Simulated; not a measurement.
# A ladder of settings on graphene/1T-TiSe2 heterobilayer (65 atoms)

Aim: see how far forces and energy of graphene/1T-TiSe2 heterobilayer (65 atoms) move when the settings change, and what each change costs. A setting counts as converged where the r.m.s. difference of forces stays under 1 % of the r.m.s. force.

Calculated with an electronic-structure code; Kohn-Sham DFT, PBE+D3(BJ), PAW (set soft_2, large core), plane waves.

Most raw output is cut from this account.

### Step 1. The structure

The cell holds 65 atoms: 38 C, 9 Ti and 18 Se. Its edges and angles: a = 10.671 Å, b = 10.671 Å, c = 18.460 Å, α = 90.0°, β = 90.0°, γ = 120.0°. It derives from C and TiSe2. 19 cells of graphene (a = 2.46 Å, strained -0.48 %) and 9 cells of 1T-TiSe2 (a = 3.54 Å, +0.48 %) on one hexagonal cell, twist 36.59 deg; facing planes 3.36 Å apart; 12 Å of vacuum; displaced by a Gaussian of 0.01 Å. Regions: layer 1, 38 atoms (38 C); layer 2, 27 atoms (9 Ti and 18 Se). Vacuum lies along c.

Limits known from the start: Beside vacuum, support functions can miss their usual error bounds without a warning. The main run has no spin polarisation, so moments on Ti can't form in it, and no Hubbard term.

### Step 2. Plane-wave single point

This run is the reference for what follows, at a cutoff of 420 eV.

File input.yaml:

```yaml
crystal:
  lattice:
    - [10.6714, 0.0, 0.0]
    - [-5.3357, 9.2417, 0.0]
    - [0.0, 0.0, 18.46]
  atoms:
    - { symbol: C, position: [0.24366, 0.96507, 0.32445] }
    - { symbol: C, position: [0.22853, 0.82363, 0.32394] }
    - { symbol: C, position: [0.19493, 0.54391, 0.32408] }
    - { symbol: C, position: [0.17297, 0.40187, 0.32546] }
    - { symbol: C, position: [0.3513, 0.8082, 0.32574] }
    - { symbol: C, position: [0.33343, 0.66758, 0.32493] }
    - { symbol: C, position: [0.50761, 0.06967, 0.32539] }
    - { symbol: C, position: [0.49265, 0.93153, 0.32471] }
[... 53 atom lines left out ...]
    - { symbol: Se, position: [0.30861, 0.59131, 0.50679] }
    - { symbol: Ti, position: [0.08444, 0.81365, 0.59195] }
    - { symbol: Se, position: [0.19688, 0.03633, 0.67413] }
    - { symbol: Se, position: [0.30749, 0.92339, 0.50713] }
kpoints:
  mp_grid: { grid: [2, 2, 1] }
hamiltonian:
  xc: pbe
  dispersion: d3bj
  pseudopotentials: { kind: paw, core: large }
scf:
  occupations: { method: fermi_dirac, width: 0.025 }
output:
  forces: true
  populations: true
  dos:
    method: { smearing: { sigma: 0.15 } }
    de: 0.1
    projected:
      site_lists:
        C: [C]
        Se: [Se]
        Ti: [Ti]
        layer_1: [0, 1, 2, 3, 4, 5, 6, 7, 8, 9, 10, 11, 12, 13, 14, 15, 16, 17, 18, 19, 20, 21, 22, 23, 24, 25, 26, 27, 28, 29, 30, 31, 32, 33, 34, 35, 36, 37]
        layer_2: [38, 39, 40, 41, 42, 43, 44, 45, 46, 47, 48, 49, 50, 51, 52, 53, 54, 55, 56, 57, 58, 59, 60, 61, 62, 63, 64]
  eigenvalues: true
  write_density: true
  write_potential: true
  volumetric_format: npy
```

Run with:

```bash
> dft run input.yaml --threads 8 --pin off --max-ram 15872MiB --backend cpu --events-out ev --progress --plain --runs-dir out
```

Elapsed: 34 s, on 8 threads of Intel Xeon Platinum 8488C (Sapphire Rapids), shared host; peak memory 8.4 GiB.

The program notes that potentials were chosen by core size and the exchange-correlation potential is rough where the density is thin.

Read from the output:

```
free energy                             : -78483.6535 eV
free energy per atom                    : -1207.4408 eV/atom
SCF cycles                              : 12
r.m.s. force component                  : 0.4443 eV/Å
longest force                           : 1.923 eV/Å
Fermi energy                            : 1.107 eV
levels partly filled by over 2 per cent : 3
spilling of the projection              : 0.008039
```

The r.m.s. force component of 0.44 eV/Å sets the scale for the differences below.

### Step 3. Γ point alone

Γ alone is the cheapest sampling; it is sound only if the cell is large enough.

Changes to input.yaml since step 2:

```diff
@@ -8,3 +8,3 @@
 kpoints:
-  mp_grid: { grid: [2, 2, 1] }
+  mp_grid: { grid: [1, 1, 1] }
 hamiltonian:
@@ -17,5 +17,5 @@
   forces: true
-  populations: true
+  populations: intrinsic
   dos:
-    method: { smearing: { sigma: 0.15 } }
+    method: { smearing: { sigma: 0.08 } }
     de: 0.1
@@ -29,4 +29 @@
   eigenvalues: true
-  write_density: true
-  write_potential: true
-  volumetric_format: npy
```

It took 9.8 s on 8 threads; peak memory 1.9 GiB; 69 s of CPU time.

Forces differ from the reference by 61 meV/Å r.m.s., 14 % of their size, far over a tolerance of 1 %; the energy by +8.5 meV/atom. The setting is coarser than the default on purpose.

### Step 4. Own harder PAW set (820 eV)

The potentials are swapped, which tests an error that a higher cutoff doesn't remove. The valence count goes from 368 to 548 electrons, so the frozen core changes too. Besides, the cutoff goes from 420 to 820 eV.

This step: Kohn-Sham DFT, PBE+D3(BJ), PAW (dft set), plane waves.

input.yaml, the sections that differ from step 3:

```yaml
kpoints:
  mp_grid: { grid: [2, 2, 1] }
hamiltonian:
  xc: pbe
  dispersion: d3bj
  pseudopotentials: { kind: paw, source: dft }
output:
  forces: true
  populations: true
  dos:
    method: { smearing: { sigma: 0.1 } }
    de: 0.1
    projected:
      site_lists:
        C: [C]
        Se: [Se]
        Ti: [Ti]
        layer_1: [0, 1, 2, 3, 4, 5, 6, 7, 8, 9, 10, 11, 12, 13, 14, 15, 16, 17, 18, 19, 20, 21, 22, 23, 24, 25, 26, 27, 28, 29, 30, 31, 32, 33, 34, 35, 36, 37]
        layer_2: [38, 39, 40, 41, 42, 43, 44, 45, 46, 47, 48, 49, 50, 51, 52, 53, 54, 55, 56, 57, 58, 59, 60, 61, 62, 63, 64]
  eigenvalues: true
# crystal, scf: as in step 3
```

It took 2.4 min on 8 threads; peak memory 12 GiB.

The program notes that it cut back its work space to fit the memory limit.

Keys that differ from the reference: hamiltonian.pseudopotentials.core removed and hamiltonian.pseudopotentials.source = "dft".

Forces differ from the reference by 1.5 meV/Å r.m.s., 0.33 % of their size. It took 2.4 min and 17 cycles; the reference's time can't be set against it, since the two runs asked for unlike analyses.

### Step 5. Cutoff 600 eV

The basis is enlarged, to see how much basis error the reference still holds. It goes from 420 to 600 eV.

This step: Kohn-Sham DFT, PBE+D3(BJ), PAW (set soft_2, large core), plane waves.

Changes to input.yaml since step 4:

```diff
@@ -12,3 +12,3 @@
   dispersion: d3bj
-  pseudopotentials: { kind: paw, source: dft }
+  pseudopotentials: { kind: paw, core: large }
 scf:
@@ -17,3 +17,3 @@
   forces: true
-  populations: true
+  populations: intrinsic
   dos:
@@ -29 +29,3 @@
   eigenvalues: true
+basis:
+  ecutwfc: "600 eV"
```

Run time: 63 s. Hardware: 8 threads; peak memory 14 GiB; 7.5 min of CPU time.

Forces differ from the reference by 0.37 meV/Å r.m.s., 0.084 % of their size, well within a tolerance of 1 %; the energy by -2.2 meV/atom. It took 63 s and 12 cycles; the reference's time can't be set against it, since the two runs asked for unlike analyses.

### Step 6. Functional PBEsol+D3(BJ)

PBEsol restores the gradient expansion of exchange for slowly varying densities and usually gives shorter bonds in solids than PBE. Besides, the parameters of the dispersion term change with the functional.

This step: Kohn-Sham DFT, PBEsol+D3(BJ), PAW (set soft_2, large core), plane waves.

Changes to input.yaml since step 5:

```diff
@@ -10,3 +10,3 @@
 hamiltonian:
-  xc: pbe
+  xc: pbesol
   dispersion: d3bj
@@ -17,5 +17,5 @@
   forces: true
-  populations: intrinsic
+  populations: true
   dos:
-    method: { smearing: { sigma: 0.1 } }
+    method: { smearing: { sigma: 0.08 } }
     de: 0.1
@@ -29,3 +29 @@
   eigenvalues: true
-basis:
-  ecutwfc: "600 eV"
```

Wall time 38 s (8 threads); peak memory 8.4 GiB; 4.3 min of CPU time.

Forces differ from the reference by 75 meV/Å r.m.s., 17 % of their size.

### Step 7. Accuracy high

The program's preset is set to high. The cutoff stays at 420 eV, so this doesn't test the plane-wave basis.

This step: Kohn-Sham DFT, PBE+D3(BJ), PAW (set soft_2, large core), plane waves.

Changes to input.yaml since step 6:

```diff
@@ -10,3 +10,3 @@
 hamiltonian:
-  xc: pbesol
+  xc: pbe
   dispersion: d3bj
@@ -19,3 +19,3 @@
   dos:
-    method: { smearing: { sigma: 0.08 } }
+    method: { smearing: { sigma: 0.15 } }
     de: 0.1
@@ -29 +29,2 @@
   eigenvalues: true
+accuracy: high
```

It took 35 s on 8 threads; peak memory 8.6 GiB.

Forces differ from the reference by 0.006 meV/Å r.m.s., 0.0013 % of their size, well within a tolerance of 1 %.

### Step 8. Support functions medium

With localised support functions most steps grow linearly with size, though the diagonalisation grows faster unless the density matrix is cut; this run measures error and cost at this size.

This step: Kohn-Sham DFT, PBE+D3(BJ), PAW (set soft_2, large core), localised support functions (medium).

input.yaml, the sections that differ from step 7:

```yaml
scf:
  occupations: { method: fermi_dirac, width: 0.025 }
  eigensolver: { kind: { support_functions: { accuracy: medium } } }
  mixing: { beta: 0.4 }
  max_iter: 150
output:
  forces: true
# crystal, kpoints, hamiltonian: as in step 7
# accuracy: removed
```

The job ended after 38 s (8 threads; peak memory 3.2 GiB).

The program notes that the band table was not solved further than the SCF left it and it switched symmetry off.

Keys that differ from the reference: support_functions.accuracy = "medium", scf.max_iter = 150 and scf.mixing.beta = 0.4.

Forces differ from the reference by 0.46 meV/Å r.m.s., 0.10 % of their size, well within a tolerance of 1 %; the energy by -2.6 meV/atom.

### Step 9. All settings compared

Each row is set against the plane-wave reference (Kohn-Sham DFT, PBE+D3(BJ), PAW (set soft_2, large core), plane waves; r.m.s. force component 0.444 eV/Å). Energies are set beside the reference only for runs with its functional, potentials and electron count. Times are for 8 threads of Intel Xeon Platinum 8488C (Sapphire Rapids), shared host. The reference's time includes the DOS and grids, which some other runs skip.

```csv
run,"Δ force, r.m.s. (meV/Å)",share of r.m.s. force (%),Δ energy (meV/atom),cycles,time,host memory (GiB)
reference,-,-,-,12,34 s,8.4
Γ point alone,61.2,13.8,8.53,23,9.8 s,1.9
own harder PAW set (820 eV),1.47,0.330,-,17,2.4 min,12
cutoff 600 eV,0.371,0.0835,-2.20,12,63 s,14
functional PBEsol+D3(BJ),74.6,16.8,-,15,38 s,8.4
accuracy high,0.006,0.0013,0,12,35 s,8.6
support functions medium,0.461,0.104,-2.61,13,38 s,3.2
```

### Step 10. What the reference run shows

The comparisons rest on this run, so its electronic structure is set out here.

Length of the force by element:

```csv
element,coordination,atoms,mean length of the force (eV/Å),spread,least,most
C,all,38,0.916,0.382,0.237,1.92
Se,all,18,0.192,0.0805,0.0469,0.355
Ti,all,9,0.165,0.0781,0.0275,0.282
```

Löwdin charges by element (they lack the spilled electrons, 0.046 e an atom on average):

```csv
element,coordination,atoms,mean charge (e),spread,least,most
C,all,38,0.0415,0.0013,0.0386,0.0443
Se,all,18,-0.323,0.0047,-0.330,-0.314
Ti,all,9,0.799,0.0022,0.796,0.804
```

By region:

```csv
region,atoms,mean length of the force (eV/Å)
layer 1,38,0.916
layer 2,27,0.183
```

States in the cell by windows of 1 eV, zero at the Fermi level; the larger projections on atomic orbitals stand beside the total:

```csv
from (eV),to (eV),total,layer 2,layer 1,C p,Se p,Ti d,C s
-14,-13,9.5,3.9,5.5,2.3,0.1,0.0,3.2
-13,-12,38.8,31.3,7.4,4.8,0.5,1.7,2.5
-12,-11,3.8,0.7,3.1,1.9,0.0,0.0,1.1
-11,-10,9.1,0.0,9.0,6.2,0.0,0.0,2.8
-10,-9,5.8,0.0,5.7,4.7,0.0,0.0,1.1
-9,-8,7.9,0.0,7.9,6.4,0.0,0.0,1.5
-8,-7,7.9,0.0,7.8,6.7,0.0,0.0,1.2
-7,-6,10.5,0.1,10.2,9.8,0.1,0.0,0.4
-6,-5,21.8,1.1,20.5,19.4,0.8,0.2,1.1
-5,-4,27.4,15.4,11.7,11.6,11.5,2.1,0.1
-4,-3,32.3,21.9,10.0,9.9,16.9,3.7,0.2
-3,-2,49.2,37.2,11.5,11.5,25.4,11.0,0.0
-2,-1,31.3,23.1,7.8,7.8,19.1,3.3,0.0
-1,0,11.7,8.4,3.2,3.2,5.7,2.6,0.0
0,1,18.1,17.7,0.1,0.1,3.3,14.2,0.0
1,2,38.3,35.2,2.8,2.8,6.0,28.8,0.0
2,3,24.8,18.0,5.6,5.6,6.1,11.2,0.0
3,4,23.0,16.4,5.8,5.8,6.7,9.2,0.0
4,5,8.6,0.3,4.6,4.6,0.1,0.1,0.0
```

Between -26 and -14 eV lie 29 more states.

The stored curve holds about 296 of the 368 electrons; the rest, give or take the few that broadening carries across the Fermi level, lie in deeper levels below its range.

The levels nearest the highest filled one (over half full), pooled over k-points and spins:

```csv
level less the highest filled one (eV),occupation
-0.188,2.00
-0.163,2.00
-0.155,2.00
-0.0048,1.35
-0.0027,1.31
0,1.26
0.123,0.025
0.131,0.018
0.139,0.013
0.142,0.011
0.148,0.009
0.152,0.008
```

Planar average of the electrostatic potential energy along the normal, with the Fermi level as zero, after a running mean with a triangular window 4 Å wide at its base:

```csv
height (Å),potential energy (eV)
0.0,5.20
0.6,5.18
1.0,5.17
1.6,5.15
2.1,5.13
2.7,5.10
3.1,5.02
3.7,4.45
4.1,2.77
4.7,-1.20
5.2,-4.48
5.8,-7.99
6.4,-7.59
6.8,-5.00
7.4,-1.66
7.8,-0.31
8.4,-1.18
8.9,-3.38
9.5,-6.06
9.9,-7.00
10.5,-7.51
10.9,-7.66
11.5,-7.38
12.0,-6.95
12.6,-5.33
13.1,-2.14
13.6,0.37
14.2,3.13
14.6,4.47
15.2,5.15
15.7,5.25
16.2,5.26
16.7,5.25
17.3,5.24
17.7,5.22
18.3,5.20
```

Electrostatic potential energy in the ca plane at fractional y = 0.016, with atoms of C and Se within 0.2 Å of it. With pseudopotentials it is smooth inside the atoms' cores, unlike the true potential.

Ten even steps from '0' (-43 eV) to '9' (6 eV), each cell a mean:
```
99999999999998889999987788889899999999999999
99999999999996358999999999987447999999999999
99999999999982017999999999982003899999999999
99999999999983028999999999971001899999999999
99999999999996368999999999983004899999999999
99999999999982028999988899888678999999999999
99999999999983028999976788889999999999999999
99999999999997679999865688889999999999999999
99999999999998889999987888888889999999999999
99999999999998889999999999987447999999999999
99999999999998789999999999982003899999999999
99999999999996368999999999971001899999999999
99999999999986258999999999984005899999999999
99999999999998679999998899988778999999999999
99999999999998789999976788889999999999999999
99999999999997579999875688889999999999999999
99999999999986468999987888888899999999999999
99999999999985158999999999987447999999999999
99999999999997579999999999972003899999999999
99999999999996358999999999970001899999999999
99999999999983028999999999983005899999999999
99999999999996358999988899888778999999999999
99999999999998889999976788889999999999999999
99999999999999999999864688889999999999999999
```
Columns run along c (18.5 Å; values clipped at the 3rd and 97th percentile), rows up along a (10.7 Å). Atoms in or near the plane, at fractional coordinates: C at (0.33, 0.88), C at (0.33, 0.75), Se at (0.68, 0.53), Se at (0.67, 0.86), Se at (0.67, 0.20).

[end of part 1 of 2]

[Logs are printed without paths, hosts, clocks, repeated set-up lines and the standing remarks that a program may print on its own settings, such as how far it seeks lower states.]

[Hosts, paths, dates, database ids (printed as entryN), source tags and the programs' standing remarks are cut or masked in the printed files.]
